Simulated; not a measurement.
# Simulated STM of CO2 on 2H-MoS2, top site, part 3 of 3

Wanted: filled- and empty-state images of CO2 on 2H-MoS2, top site.

Plane-wave DFT, PBE-D4, built-in PAW (the session's first sound run).

So far. Step 2 (Relaxing the slab): The gap is 1.64 eV.

## Step 3: Images and spectra (continued)

Level of this step: plane-wave DFT, PBE-D4, built-in PAW; Tersoff-Hamann images.

Band density in the ca plane at fractional y = 0.222, with atoms of S and C and O within 0.2 Å of it.

Ten steps, logarithmic in the rise over the least value, from '0' (0.00 Å⁻³) to '9' (0.18 Å⁻³), each cell a mean:
```
00001123345689965543221002211000000000000000
00001122345589965443211000000000000000000000
00001245666678866665432000000000000000000000
00012467877766667788753100000000000000000000
00013579867753467679863200000000000000000000
00013579857753467679863200000000000000000000
00012468888766667888753100000000000000000000
00001345666678866666532100000000000000000000
00001123345689965543221000000000000000000000
00001122345589965443221000000000000000000000
00001245666678866665432100000000000000000000
00012467877766667888753100000000000000000000
00013579867753467679863200000000000000000000
00013579857753467679863200000000000000000000
00012468888766667888753100000000000000000000
00001345666678866666532100000000000000000000
00001123345689965543221000000000000000000000
00001122345589965433211002210000000000000000
00001245666678866665431002311000000000000000
00012467877766667788652101100000000000000000
00013579867753467679863100011000000000000000
00013579857753467579863100011000000000000000
00012468888766667788753101100000000000000000
00001345666678766666532002311000000000000000
```
Columns run along c (16.0 Å, from fractional 0.22 to 0.91 of the cell), rows up along a (9.5 Å). Atoms in or near the plane, at fractional coordinates: S at (0.36, 0.11), S at (0.36, 0.44), S at (0.36, 0.78), S at (0.50, 0.11), S at (0.50, 0.44), S at (0.50, 0.78), C at (0.64, 0.11), O at (0.64, 0.23), O at (0.64, 0.99).

Band density in the ca plane at fractional y = 0.222, with atoms of S and C and O within 0.2 Å of it.

Values in Å⁻³, 13 rows by 16 columns, each cell a mean:
```
0.00 0.00 0.00 0.00 0.00 0.00 0.01 0.04 0.12 0.11 0.03 0.01 0.00 0.01 0.00 0.00
0.00 0.00 0.00 0.00 0.00 0.01 0.07 0.12 0.10 0.10 0.13 0.06 0.00 0.00 0.00 0.00
0.00 0.00 0.00 0.00 0.00 0.01 0.24 0.17 0.09 0.10 0.18 0.23 0.01 0.00 0.00 0.00
0.00 0.00 0.00 0.00 0.00 0.01 0.16 0.19 0.09 0.10 0.20 0.15 0.01 0.00 0.00 0.00
0.00 0.00 0.00 0.00 0.00 0.00 0.02 0.06 0.11 0.11 0.05 0.02 0.00 0.00 0.00 0.00
0.00 0.00 0.00 0.00 0.00 0.00 0.03 0.07 0.11 0.10 0.07 0.03 0.00 0.00 0.00 0.00
0.00 0.00 0.00 0.00 0.00 0.01 0.19 0.19 0.09 0.10 0.20 0.18 0.01 0.00 0.00 0.00
0.00 0.00 0.00 0.00 0.00 0.01 0.22 0.18 0.09 0.10 0.19 0.21 0.01 0.00 0.00 0.00
0.00 0.00 0.00 0.00 0.00 0.00 0.05 0.10 0.10 0.10 0.10 0.05 0.00 0.00 0.00 0.00
0.00 0.00 0.00 0.00 0.00 0.00 0.02 0.04 0.12 0.11 0.04 0.01 0.00 0.01 0.00 0.00
0.00 0.00 0.00 0.00 0.00 0.01 0.13 0.18 0.09 0.10 0.17 0.11 0.01 0.01 0.00 0.00
0.00 0.00 0.00 0.00 0.00 0.01 0.25 0.16 0.09 0.10 0.17 0.23 0.01 0.00 0.00 0.00
0.00 0.00 0.00 0.00 0.00 0.01 0.10 0.16 0.10 0.10 0.15 0.08 0.00 0.01 0.00 0.00
```
Columns run along c (16.0 Å, from fractional 0.05 to 0.74 of the cell), rows up along a (9.5 Å). Atoms in or near the plane, at fractional coordinates: S at (0.36, 0.11), S at (0.36, 0.44), S at (0.36, 0.78), S at (0.50, 0.11), S at (0.50, 0.44), S at (0.50, 0.78), C at (0.64, 0.11), O at (0.64, 0.23), O at (0.64, 0.99).

Over the biases and setpoints the corrugation runs from 1.3 to 1.6 Å.

## Step 4: Varying the input

A run with a changed input: it repeats the earlier run that gave the images with kpoints.mp_grid.grid from [6, 6, 1] to [2, 2, 1]; its output block differs too.

File input.yaml:

```yaml
crystal:
  lattice:
    - [9.54, 0.0, 0.0]
    - [-4.77, 8.2618823521, 0.0]
    - [0.0, 0.0, 23.3625977373]
  atoms:
    - { symbol: S, position: [0.11111111, 0.22222222, 0.3638294035] }
    - { symbol: S, position: [0.1111545599, 0.5557663595, 0.3639276108] }
    - { symbol: S, position: [0.1111661837, 0.8887675166, 0.3639335082] }
    - { symbol: S, position: [0.4445648274, 0.2221342646, 0.3638822722] }
    - { symbol: S, position: [0.4446117996, 0.5557663595, 0.3639276108] }
    - { symbol: S, position: [0.444451411, 0.8889028219, 0.364002132] }
    - { symbol: S, position: [0.7775694372, 0.2221342646, 0.3638822722] }
    - { symbol: S, position: [0.7778132212, 0.5556264424, 0.364005733] }
    - { symbol: S, position: [0.777601333, 0.8887675166, 0.3639335082] }
    - { symbol: Mo, position: [-0.0001151875, -0.000230375, 0.4304842794] }
    - { symbol: Mo, position: [-0.0002121618, 0.3334234596, 0.4304649531] }
    - { symbol: Mo, position: [3.66817e-05, 0.6666957537, 0.4306508848] }
    - { symbol: Mo, position: [0.3333463437, 8.67377e-05, 0.4306232655] }
    - { symbol: Mo, position: [0.3336356214, 0.3334234596, 0.4304649531] }
    - { symbol: Mo, position: [0.3333057266, 0.6666114533, 0.4306175449] }
    - { symbol: Mo, position: [0.666740394, 8.67377e-05, 0.4306232655] }
    - { symbol: Mo, position: [0.6666310444, 0.3332620888, 0.4305948941] }
    - { symbol: Mo, position: [0.666659072, 0.6666957537, 0.4306508848] }
    - { symbol: S, position: [0.1111664763, 0.2223329525, 0.4966866728] }
    - { symbol: S, position: [0.1110251624, 0.5553411645, 0.4972766153] }
    - { symbol: S, position: [0.1111009871, 0.8890189262, 0.4972809631] }
    - { symbol: S, position: [0.4444579663, 0.2223168324, 0.4972660965] }
    - { symbol: S, position: [0.4443160021, 0.5553411645, 0.4972766153] }
    - { symbol: S, position: [0.444463168, 0.888926336, 0.4972692389] }
    - { symbol: S, position: [0.7778588661, 0.2223168324, 0.4972660965] }
    - { symbol: S, position: [0.7777393139, 0.5554786279, 0.4972883] }
    - { symbol: S, position: [0.7779179391, 0.8890189262, 0.4972809631] }
    - { symbol: C, position: [0.1115205167, 0.2230410333, 0.6352333411] }
    - { symbol: O, position: [0.2342292042, 0.2230258082, 0.6353793707] }
    - { symbol: O, position: [0.988796604, 0.2230258082, 0.6353793707] }
kpoints:
  mp_grid: { grid: [2, 2, 1] }
hamiltonian:
  xc: pbe
  dispersion: d4
scf:
  occupations: { method: fermi_dirac, width: 0.05 }
  convergence: { dr2_threshold: 1.0e-09 }
  n_extra_bands: 42
efield:
  axis: 3
  dipole_correction: true
  ramp_position: 0.97
  ramp_width: 0.06
output:
  band_densities: [{ e_range: [-2.0, 0] }, { e_range: [0, 2.0] }]
  write_potential: true
  write_density: true
  volumetric_format: npy
```

Run with:

```bash
> dft run input.yaml --threads 4 --pin off --max-ram 12288MiB --backend cpu --events-out ev --progress --plain --runs-dir out
```

Numbers of over 12 decimals in the logs are rounded to 6 here.

Output:

```text
[...]
Crystal: 30 atoms, lattice volume = 1841.402 Å³
Basis set: ecut = 420 eV, 35983 PW (Γ)
Bands: 167, of which v1, the nominal top of the filled ones, is band 125 counted from 1 (124 counted from 0)
Symmetry: 2 space group operations
[...]
k-points: 3 of 4
[...]
SCF iter   1: F=—  HF=-62259.255274 eV  |F-HF|=—  |Δ(HF+E_count)|=         —  Δρ=3.16e-3  dr2=1.12e-1  ethr=1.77e-3  p=-0.104 e·Å  D=-1.02e-2 V/Å  ΔV_dip=0.24 eV  dr2_dipole=3.52e-3  V_vac-E_F(+/−)=5.49/5.25 eV  ⟨swp⟩=7.3  Hψ=2477  notcnv=0  defer=18
[...]
SCF iter  14: F=-62259.319714 eV  HF=-62259.319714 eV  |F-HF|=6.26e-10  |Δ(HF+E_count)|=   6.02e-9  Δρ=1.77e-7  dr2=6.32e-10  ethr=1.00e-12  p=-0.003 e·Å  D=-2.65e-4 V/Å  ΔV_dip=0.01 eV  dr2_dipole=1.80e-12  V_vac-E_F(+/−)=5.11/5.11 eV  ⟨swp⟩=16.7  Hψ=2422  notcnv=0
SCF 1 converged in 14 iterations: F = -62259.319714 eV  dr2 = 6.32e-10
[...]
SCF converged after 14 iterations
Free energy (F): -62259.319714 eV
[...]
Internal energy: -62259.319714 eV  (E = F + TS)
E sigma→0 (E₀):  -62259.319714 eV
Entropy (-TS):   -0.000000 eV (-0.000 meV/atom)
Fermi energy:    -0.722364 eV
Dipole field:    D = -0.000264 V/Å  (p = -0.002689 e·Å, saw-weighted, corrected)
Work function:   Φ+ = 5.1137 eV   Φ− = 5.1075 eV
[...]
--- Band table (eV) ---
  k-point 0: bands = [... 121 lower, -2.5211, -1.5791, -1.5788, -1.5434, 0.0990, 0.0990, 0.6592, 0.6655, ... 38 higher]
  k-point 1: bands = [... 121 lower, -2.0603, -2.0591, -1.8370, -1.8332, 0.3973, 0.4018, 0.6599, 0.6605, ... 38 higher]
  k-point 2: bands = [... 121 lower, -2.0608, -2.0592, -1.8368, -1.8337, 0.3958, 0.4012, 0.6592, 0.6599, ... 38 higher]
--- Band densities, each state counted as filled ---
  window                                       electrons  max residual (eV)  cut levels
  e_range: [-2, 0]                             25.500000             1.1e-6           0
  e_range: [0, 2]                              41.000000             3.2e-4           0
```

Run time: 45 s. Hardware: 4 threads of Arm Neoverse V2, shared host; peak memory 4.4 GiB.

```csv
quantity,this run,earlier run,difference
dipole along the normal (e·Å),-0.002689,-0.002685,-3.7e-6
decay constant at -2 V (Å⁻¹),1.382,1.369,0.012
"corrugation at -2 V, setpoint from 3.5 Å (Å)",1.501,1.463,0.038
decay constant at +2 V (Å⁻¹),1.056,1.048,0.0082
"corrugation at +2 V, setpoint from 3.5 Å (Å)",1.476,1.467,0.0088
```

What moves beyond 0.01 in its unit (for the dipole 0.5 % and 5e-5 e·Å, for corrugations under 0.1 Å a tenth of their size): corrugation at -2 V, setpoint from 3.5 Å (+0.0384 Å) and decay constant at -2 V (+0.0124 Å⁻¹).

The change shows in the results, which are not taken further.

## Step 5: Varying the input: efield.amplitude = 0.02 and efield.ramp_width = 0.15

Another changed input: it repeats the earlier run that gave the images with efield.amplitude to 0.02 and efield.ramp_width from 0.06 to 0.15; its output block differs too.

input.yaml, as its differences from that of step 4:

```diff
@@ -37,3 +37,3 @@
 kpoints:
-  mp_grid: { grid: [2, 2, 1] }
+  mp_grid: { grid: [6, 6, 1] }
 hamiltonian:
@@ -49,3 +49,4 @@
   ramp_position: 0.97
-  ramp_width: 0.06
+  ramp_width: 0.15
+  amplitude: 0.02
 output:
```

Output:

```text
[...]
Crystal: 30 atoms, lattice volume = 1841.402 Å³
Basis set: ecut = 420 eV, 35983 PW (Γ)
Bands: 167, of which v1, the nominal top of the filled ones, is band 125 counted from 1 (124 counted from 0)
Symmetry: 2 space group operations
[...]
k-points: 13 of 36 (time reversal used)
[...]
SCF iter   1: F=—  HF=-62274.227046 eV  |F-HF|=—  |Δ(HF+E_count)|=         —  Δρ=4.94e-2  dr2=6.50e1  ethr=3.10e-3  p=0.060 e·Å  D=5.90e-3 V/Å  ΔV_dip=-0.14 eV  dr2_dipole=3.83e-4  V_vac-E_F(+/−)=5.34/5.09 eV  ⟨swp⟩=7.4  Hψ=10352  notcnv=0  defer=25
[...]
SCF iter  18: F=-62259.332313 eV  HF=-62259.332313 eV  |F-HF|=2.91e-11  |Δ(HF+E_count)|=  3.64e-11  Δρ=8.38e-8  dr2=2.49e-10  ethr=1.00e-12  p=0.044 e·Å  D=4.36e-3 V/Å  ΔV_dip=-0.10 eV  dr2_dipole=7.01e-13  V_vac-E_F(+/−)=5.27/4.99 eV  ⟨swp⟩=1.0  Hψ=4485  notcnv=0
SCF 1 converged in 18 iterations: F = -62259.332313 eV  dr2 = 2.49e-10
[...]
SCF converged after 18 iterations
Free energy (F): -62259.332313 eV
[...]
Internal energy: -62259.332313 eV  (E = F + TS)
E sigma→0 (E₀):  -62259.332313 eV
Entropy (-TS):   -0.000000 eV (-0.000 meV/atom)
Fermi energy:    -0.734973 eV
Dipole field:    D = 0.004365 V/Å  (p = 0.044416 e·Å, saw-weighted, corrected)
Work function:   not extracted (applied field tilts the vacuum); planar V_es + V_field profile in the machine report
[...]
--- Band table (eV; the first three rows and the last of 13) ---
  k-point 0: bands = [... 121 lower, -2.5616, -1.6205, -1.6202, -1.5832, 0.0593, 0.0593, 0.6179, 0.6241, ... 38 higher]
  k-point 1: bands = [... 121 lower, -2.4407, -1.7184, -1.7183, -1.6048, 0.1841, 0.1841, 0.5307, 0.5332, ... 38 higher]
  k-point 2: bands = [... 121 lower, -2.1615, -1.9173, -1.9167, -1.6886, 0.4052, 0.4091, 0.4361, 0.4363, ... 38 higher]
  k-point 12: bands = [... 121 lower, -2.0925, -2.0347, -1.9482, -1.7935, 0.4215, 0.4517, 0.5470, 0.5876, ... 38 higher]
--- Band densities, each state counted as filled ---
  window                                       electrons  max residual (eV)  cut levels
  e_range: [-2, 0]                             22.166667             1.4e-6           0
  e_range: [0, 2]                              37.888889             3.2e-4           0
```

Wall time 4.8 min (4 threads); peak memory 7.6 GiB; 18 min of CPU time.

This step gave:

- dipole along the normal: 0.04442 e·Å
- decay constant at -2 V: 1.382 Å⁻¹
- decay constant at +2 V: 1.065 Å⁻¹

Tip height over the top atom over a1 and a2. Constant current at the density 3.901e-08 e/Å^3, sample bias -2 V.

Ten even steps from '_' (2.71 Å) to '@' (4.16 Å):
```
******++==--::..____________..::--==++******
++++==--::::..______________..::::--==++++++
----::::..____________________..::::--------
::......______________________......::::::::
....____________________________............
____________________________________________
____________________________________________
__________..........________________________
____......::::::::......____________________
__..::::----------::::..____________________
::::--====++++====--::::..________________..
--==++**********++==--::..____________..::--
++****########****++--::..__________..::--==
**##%%%%%%%%%%##**++==::..________..::--++**
##%%@@@@@@@@%%##**++==::..________..--++**##
%%@@@@@@@@@@%%##**++--::________..--==**##%%
@@@@@@@@@@@@%%##**==::..______..::==++##%%@@
@@@@@@@@@@%%##**++--::________..--==**##%%@@
@@@@@@@@%%%%##++==::..________::--++**##%%@@
%%@@%%%%####++==::..________..::--++**##%%%%
%%%%####**++==--..__________..::--++**####%%
####****++==::..____________..::--==++****##
```
Columns: a1 from 0 to 0.984; rows upwards: a2 from 0 to 0.984.

Tip height over the top atom over a1 and a2. Constant current at the density 5.412e-07 e/Å^3, sample bias +2 V.

Ten even steps from '_' (2.79 Å) to '@' (4.23 Å):
```
******++==--::..____________..::--==++******
++++==----::..______________..::----==++++++
==----::....________________....::----======
::::....______________________....::::::::::
....____________________________............
____________________________________......__
____________________________________________
________..............______________________
____....::::::::::::....____________________
....::------==------::....__________________
::----==++++++++==----::..______________....
--==++**********++==--::..____________..::--
++**############**++--::..__________..::--==
**##%%%%%%%%%%##**++--::..__________..--==**
##%%@@@@@@@@%%##**++--::__________..--==**##
%%@@@@@@@@@@%%##**==--..________..::==++##%%
@@@@@@@@@@@@%%##++==::..________..--++**%%%%
@@@@@@@@@@%%##**==--..________..::==**##%%@@
@@@@@@@@%%##**++--::..________..--==**##%%@@
%%@@%%%%##**++==::..__________::--++**##%%%%
%%%%%%##**++==::..__________..::--++**####%%
####****++--::..____________..::--==++**####
```
Columns: a1 from 0 to 0.984; rows upwards: a2 from 0 to 0.984.

```csv
quantity,this run,earlier run,difference
dipole along the normal (e·Å),0.04442,-0.002685,0.047
decay constant at -2 V (Å⁻¹),1.382,1.369,0.013
"corrugation at -2 V, setpoint from 3.5 Å (Å)",1.461,1.463,-0.0014
decay constant at +2 V (Å⁻¹),1.065,1.048,0.017
"corrugation at +2 V, setpoint from 3.5 Å (Å)",1.453,1.467,-0.014
```

The applied field differs between the two, so the dipoles differ in any case.

Besides the dipole, what moves beyond 0.01 in its unit (for the dipole 0.5 % and 5e-5 e·Å, for corrugations under 0.1 Å a tenth of their size): decay constant at +2 V (+0.017 Å⁻¹), corrugation at +2 V, setpoint from 3.5 Å (-0.014 Å) and decay constant at -2 V (+0.0131 Å⁻¹).

## Step 6: What came out

```
filled states, sample bias -1.2 V, setpoint the mean density at 3.5 Å : corrugation 1.3 Å, highest over C
filled states, sample bias -2 V, setpoint the mean density at 3.5 Å   : corrugation 1.5 Å, highest over C
filled states, sample bias -2.8 V, setpoint the mean density at 3.5 Å : corrugation 1.6 Å, highest over C
empty states, sample bias +1.2 V, setpoint the mean density at 3.5 Å  : corrugation 1.6 Å, highest over C
empty states, sample bias +2 V, setpoint the mean density at 3.5 Å    : corrugation 1.5 Å, highest over C
empty states, sample bias +2.8 V, setpoint the mean density at 3.5 Å  : corrugation 1.6 Å, highest over C
```

In words: The bright spots lie over C in the filled states and over C in the empty states, with corrugations from 1.3 to 1.6 Å. Between 3 and 5 Å the density falls as exp(−2κz) with κ from 1.01 to 1.41 Å⁻¹, so the current drops by a factor of 7.6 to 17 per ångström. Biases count from the Fermi level of the run, which lies in the gap, so windows that don't reach a band edge give no image. The Tersoff-Hamann model takes an s-wave tip and leaves out forces between tip and sample. The in-plane cell was held at the value typed in, not relaxed. Spin-orbit coupling is left out, which matters for the bands of elements this heavy.

[Logs are printed without paths, hosts, clocks, repeated set-up lines and the standing remarks that a program may print on its own settings, such as how far it seeks lower states.]

[Hosts, paths, dates, database ids (printed as entryN), source tags and the programs' standing remarks are cut or masked in the printed files.]
